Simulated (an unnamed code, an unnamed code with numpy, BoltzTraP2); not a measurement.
**What limits the mobility in KLiBr2 (invented, CuAu-ordered zincblende type)**

Wanted: Fröhlich constants, polaron energies and a first estimate of mobilities in KLiBr2 (invented, CuAu-ordered zincblende type). The cell was relaxed beforehand at this level; its volume lies 0.3 % over that of the starting entry.

Program: the unnamed code. Level of theory: DFT PBE, scalar-relativistic, plane waves, PAW. Results are calculated unless marked as measured.

This is a report of a sequence of runs, with most program output left out.

## (1) Starting point

Symmetry: P-4m2, No. 115, tetragonal system. The conventional cell has a = 4.598 Å, b = 4.598 Å, c = 6.901 Å, α = 90.00°, β = 90.00°, γ = 90.00°. Li has 4 Br at 2.63 Å nearest. Nearest to K lie 4 Br at 3.16 Å. Nearest to Br lie 2 Li at 2.63 Å and 2 K at 3.16 Å. Farther neighbours and most contacts between anions are not listed.

## (2) Tighter thresholds

The runs that follow take small differences, which need a base closer to rest than an ordinary relaxation gives.

Contents of input.yaml:

```yaml
crystal:
  lattice:
    - [4.5982090835, 0.0, 0.0]
    - [0.0, 4.5982090835, 0.0]
    - [0.0, 0.0, 6.9006520584]
  atoms:
    - { symbol: Li, position: [0.0, 0.0, 0.0] }
    - { symbol: K, position: [0.5, 0.5, 0.5] }
    - { symbol: Br, position: [0.0, 0.5, 0.1851791756] }
    - { symbol: Br, position: [0.5, 0.0, 0.8148208244] }
kpoints:
  mp_grid: { grid: [6, 6, 4] }
hamiltonian:
  xc: pbe
scf:
  occupations: { method: fixed }
output:
  forces: true
  stress: true
  eigenvalues: true
  write_density: true
  write_potential: true
  elf: true
  volumetric_format: npy
relax:
  adjacent_minimum: "off"
  f_tol: 0.001
  max_steps: 60
  cell: { stress_tol: 0.01 }
```

Started as:

```sh
$ dft run input.yaml --threads 2 --pin off --max-ram 5120MiB --backend cpu --events-out ev --progress --plain --runs-dir out
```

The job ended after 16 s (2 threads of AMD EPYC 7R43, shared host; peak memory 0.45 GiB; 31 s of CPU time).

Little changed from the start: no atom moved by 0.005 Å and no cell edge by 0.1 %.

Numbers from this step:

```yaml
free_energy: -7315.1716 eV
pressure: -9.31e-4 GPa
energy_per_atom: -1828.7929 eV
volume_per_atom: 36.45 Å³
vbm_k: 0, 0, -0.5
cbm_k: 0, 0, 0
gap_on_the_ground_state_mesh: 4.098 eV
direct_gap_on_the_ground_state_mesh: 4.131 eV
```

## (3) Curvature at the band edges

Central differences along 13 directions give the curvature at each extremum. Two step lengths are used, which the caption names.

Contents of input.yaml:

```yaml
crystal:
  lattice:
    - [4.5976434986, 0.0, 0.0]
    - [0.0, 4.5976434986, 0.0]
    - [0.0, 0.0, 6.8981623167]
  atoms:
    - { symbol: Li, position: [0.0, 0.0, 0.0] }
    - { symbol: K, position: [0.5, 0.5, 0.5] }
    - { symbol: Br, position: [0.0, 0.5, 0.184871845] }
    - { symbol: Br, position: [0.5, 0.0, 0.815128155] }
kpoints:
  mp_grid: { grid: [6, 6, 4] }
hamiltonian:
  xc: pbe
scf:
  occupations: { method: gaussian, width: 0.01 }
  n_extra_bands: 10
output:
  eigenvalues: true
  eigenstates:
    kpoints:
      - [0.0, 0.0, 0.0]
      - [0.005853902, 0.0, 0.0]
      - [0.0, 0.005853902, 0.0]
      - [0.0, 0.0, 0.008783013]
      - [0.004139333, 0.004139333, 0.0]
      - [0.004139333, -0.004139333, 0.0]
      - [0.004139333, 0.0, 0.006210528]
      - [0.004139333, 0.0, -0.006210528]
      [... 151 more points cut here ...]
checkpoint:
  read: start.run
  write: ck
  compress: false
  write_wavefunctions: false
  write_every: 100000
```

Wall time 28 s (2 threads); peak memory 0.57 GiB; 55 s of CPU time.

Numbers from this step:

* free energy: -7315.1718 eV
* gap: 4.097 eV
* gap on the ground-state mesh: 4.097 eV
* direct gap on the ground-state mesh: 4.130 eV
* least direct gap at the extrema: 4.130 eV

Principal masses from central differences at 0.008 and 0.03 1/Å; none where several bands meet, where no mass tensor could be fitted or where the gap at the point is too small for a parabola. Band extrema:

```tsv
band	point	k1	k2	k3	valleys in the zone	degeneracy	E - E_VBM (eV)	direct gap there (eV)	m1 (m_e)	m2 (m_e)	m3 (m_e)	DOS mass of one valley (m_e)	conductivity mass (m_e)	non-parabolicity (1/eV)
conduction	Γ	0	0	0	1	1	4.097	4.13	0.443	0.469	0.469	0.46	0.46	-
valence	Z	0	0	-0.5	1	2	0	5.182	-	-	-	-	-	-
valence	Γ-M 0.50	0.2502	0.2502	0	4	1	-0.0293	5.375	6.67	8.02	9.38	7.95	7.87	-
```

The refined gap is 4.097 eV, within a few meV of the value on the ground-state mesh.

## (4) Deformation potentials

Levels of different cells share no zero. Differences between bands need none; single edges are taken against the potential at the nuclei and a deep semicore band.

This step: DFT PBE, scalar-relativistic, plane waves, PAW (unnamed code with numpy post-processing).

Numbers from this step:

| Item | Value |
| --- | --- |
| modulus for uniform scaling (Voigt) | 13.3 GPa |
| conduction volume potential | 1.576 eV, from the deepest semicore band |
| valence volume potential | 2.863 eV, from the deepest semicore band |
| longitudinal constants | 18.4, 18.4, 18 GPa, along x, y and z of the run's Cartesian frame, ions relaxed |
| effective acoustic potentials | 1.57, 2.99 eV, electrons and holes, as the scattering model takes them: the volume part, with a shear part where a uniaxial potential or b and d were obtained; below cubic symmetry the r.m.s. over the strain directions that were run, each counted once |
| bulk modulus | 12.9 GPa |
| volume deformation potential of the gap | -1.287 eV, dE_gap/dlnV |
| pressure coefficient of the gap | 77 meV/GPa |

Central differences at +-0.005; hydro per unit volume strain; mean over a degenerate set; potential at the nuclei: smooth potential under a Gaussian of 0.2 Å, mean over atoms; neither reference gives absolute potentials. Deformation, by row:

```tsv
strain	band	point	kx (Å⁻¹)	ky (Å⁻¹)	kz (Å⁻¹)	dE/d(strain), from the electrostatic potential at the nuclei (eV)	the same from the deepest semicore band (eV)	lowest branch less the mean (eV)	highest branch less the mean (eV)
hydro	conduction	Γ	0	0	0	-0.338	1.576	-	-
hydro	valence	Z	0	0	-0.455	0.949	2.863	0	0
xx	conduction	Γ	0	0	0	-0.171	2.185	-	-
xx	valence	Z	0	0	-0.455	0.729	3.085	-1.551	1.551
zz	conduction	Γ	0	0	0	-0.652	0.425	-	-
zz	valence	Z	0	0	-0.455	1.367	2.444	0	0
```

One per cent more volume, by uniform scaling, moves the gap of 4.10 eV by -13 meV.

## (5) Linear response at Γ

Polar scattering is set by the two dielectric constants and the longitudinal optical modes, which linear response at the zone centre gives.

This step: DFT PBE, scalar-relativistic, plane waves, PAW (unnamed code).

input.yaml, the sections that differ from step 3:

```yaml
scf:
  occupations: { method: fixed }
output:
  eigenvalues: true
phonons:
  method: dfpt
  dielectric: true
  rigid_motions: translations
# crystal, kpoints, hamiltonian: as in step 3
# checkpoint: removed
```

Elapsed: 2.1 min, on 2 threads; peak memory 1.1 GiB; 4 min of CPU time.

This step gave:

```yaml
free_energy: -7315.1716 eV
point_group: -42m
gap_on_the_ground_state_mesh: 4.098 eV
direct_gap_on_the_ground_state_mesh: 4.131 eV
```

ε∞:

```
2.36 0.00 0.00
0.00 2.36 0.00
0.00 0.00 2.37
```

ε₀ (ions relaxed, fixed cell):

```
5.04 0.00 0.00
0.00 5.04 0.00
0.00 0.00 4.09
```

Born charge (rows field, columns displacement) (e), principal values of the symmetric part by kind of site:

```tsv
atom	atoms with these values	low	middle	high	mean
Li1	1	0.80	1.14	1.14	1.03
K2	1	0.98	0.98	1.29	1.08
Br3	2	-1.25	-1.04	-0.87	-1.05
```

In full for Br3:

```
-0.87  0.00  0.00
 0.00 -1.25  0.00
 0.00  0.00 -1.04
```

Transverse modes. Lines of the infrared spectrum (strongest = 100):

```tsv
position (cm⁻¹)	label	IR intensity ((D/A)^2/amu), degenerate modes summed, relative
50	E	1.5
98	A1	0.0
117	E	14
140	B2	19
214	E	100
275	B2	20
```

No LO-TO term; unit eigenvectors of the mass-weighted matrix. Modes at Γ, with each element's share of the kinetic energy:

```tsv
mode	frequency (cm⁻¹)	symmetry	Li %	K %	Br %
1	0.0	-	3	19	78
2	0.0	-	3	19	78
3	0.0	-	3	19	78
4	49.7	E	3	20	78
5	49.7	E	3	20	78
6	98.4	A1	0	0	100
7	117.2	E	0	61	39
8	117.2	E	0	61	39
9	140.1	B2	1	79	21
10	214.5	E	94	0	6
11	214.5	E	94	0	6
12	275.1	B2	96	2	2
```

Displacements in mode 4 (49.7 cm⁻¹), the largest set to 1:
```
Li1 -0.02  0.74  0.00
K2   0.02 -0.86  0.00
Br3  0.01  1.00  0.00
Br4 -0.02 -0.64  0.00
```

Displacements in mode 12 (275.1 cm⁻¹), the largest set to 1:
```
Li1  0.00  0.00  1.00
K2   0.00  0.00 -0.06
Br3  0.00  0.00 -0.03
Br4  0.00  0.00 -0.03
```

The ions raise the dielectric constant from 2.36 to 4.72, as means over the axes. At Γ itself the modes leave out the LO-TO term; with it the longitudinal polar modes lie above their transverse partners.

## (6) Models fed with these numbers

The masses and dielectric data now enter closed formulas: Feynman's polaron for polar coupling.

This step: DFT PBE, scalar-relativistic, plane waves, PAW (unnamed code with numpy post-processing).

Isotropic Froehlich model, one effective LO mode; binding, v, w, mass and radius near 0 K, while the mobility takes v and w at 300 K. Polarons, by row:

```tsv
carrier	Froehlich alpha	alpha hw (meV)	Feynman binding energy (meV)	v	w	model mass v²/w² (band masses)	radius (Å)	Hellwarth mobility at 300 K (cm²/Vs)
electron	3.01	92.5	97.2	3.38	2.5	1.83	22.9	14.4
hole	15.3	469	854	31.4	1.07	861	1	0.0103
```

Polar modes alone. Table of electron mobility, Hellwarth polaron by temperature:

```tsv
temperature (K)	electron mobility, Hellwarth polaron (cm²/Vs)
100	81.1
150	32.6
200	21.3
300	14.4
400	11.9
500	10.6
700	9.09
```

Polar modes alone. The hole mobility, Hellwarth polaron by temperature:

```tsv
temperature (K)	hole mobility, Hellwarth polaron (cm²/Vs)
100	2.32
150	0.24
200	0.0573
300	0.0103
400	0.0047
500	0.00349
700	0.00341
```

Formulas: α = (e²/4πε₀ħ)(1/ε∞ − 1/ε₀)√(m/2ħω) with the density-of-states mass of one valley; Feynman's variational v and w at temperature (Ōsaka), with Hellwarth's mobility on the conductivity mass; acoustic rate ∝ D² kT g(E)/C; Brooks–Herring impurities; elastic rates added at each energy, and the polar term solved with its in-scattering on Rode's ladder of energies E ± ħω; hydrogenic level 13.6 eV · m/ε₀² on the conductivity mass.

The models took:

| Property | Result |
| --- | --- |
| masses from | DFT PBE, scalar-relativistic, plane waves, PAW  |
| coupling from | DFT PBE, scalar-relativistic, plane waves, PAW  |
| ε∞ | 2.365  |
| ε static | 4.721  |
| LO energy | 30.71 meV, effective (Hellwarth-Biaggio B) |
| longitudinal modulus | 18.3 GPa |
| potential reference | deepest semicore band  |
| electron DOS mass | 0.46 m_e, one valley and band |
| electron conductivity mass | 0.46 m_e |
| electron valleys or bands | 1  |
| hole DOS mass | 11.8 m_e, one valley and band |
| hole conductivity mass | 14.5 m_e |
| hole valleys or bands | 2  |

## (7) What came out

```
electron polaron : α = 3.01, binding 97.2 meV, Hellwarth mobility (polar modes) 14.4 cm²/Vs at 300 K
hole polaron     : α = 15.3, binding 854 meV, Hellwarth mobility (polar modes) 0.0103 cm²/Vs at 300 K
```

What this shows: The electron couples with intermediate strength. The hole couples strongly (α over 6): the continuum model fails near the lattice spacing, and a small polaron is likely. No relaxation-time mobility is given for the electron: its polar coupling is too strong for a scattering picture. No relaxation-time mobility is given for the hole: its polar coupling is too strong for a scattering picture. The continuum model cannot tell whether a carrier traps itself on a few atoms, as holes do in many halides and oxides. The polaron radius of the hole lies under the size of the cell, where the continuum picture fails. The pressure coefficient in the table follows from the strain along each axis, since pressure strains this cell unevenly. These are closed-form models on parabolic, isotropic bands, good for trends. They leave out intervalley, optical deformation and piezoelectric scattering, so where polar coupling is weak the mobilities can be several times too high, for holes up to ten times. Semilocal functionals usually give gaps that are too small, and light masses that are too light along with them. Spin–orbit coupling is left out, which can shift and split bands of the heavier elements. The structure was built on a prototype and is not known to exist; its stability against other structures was not tested. Below cubic symmetry pressure strains the axes unequally, so the pressure coefficient is built from the potentials along the axes and differs from −a/B.

[Launcher and loader lines and one remark on files are left out of these logs.]

[Logs are printed without paths, hosts, clocks, repeated set-up lines and the standing remarks that a program may print on its own settings, such as how far it seeks lower states.]

[Hosts, paths, dates, database ids (printed as entryN), source tags and the programs' standing remarks are cut or masked in the printed files.]
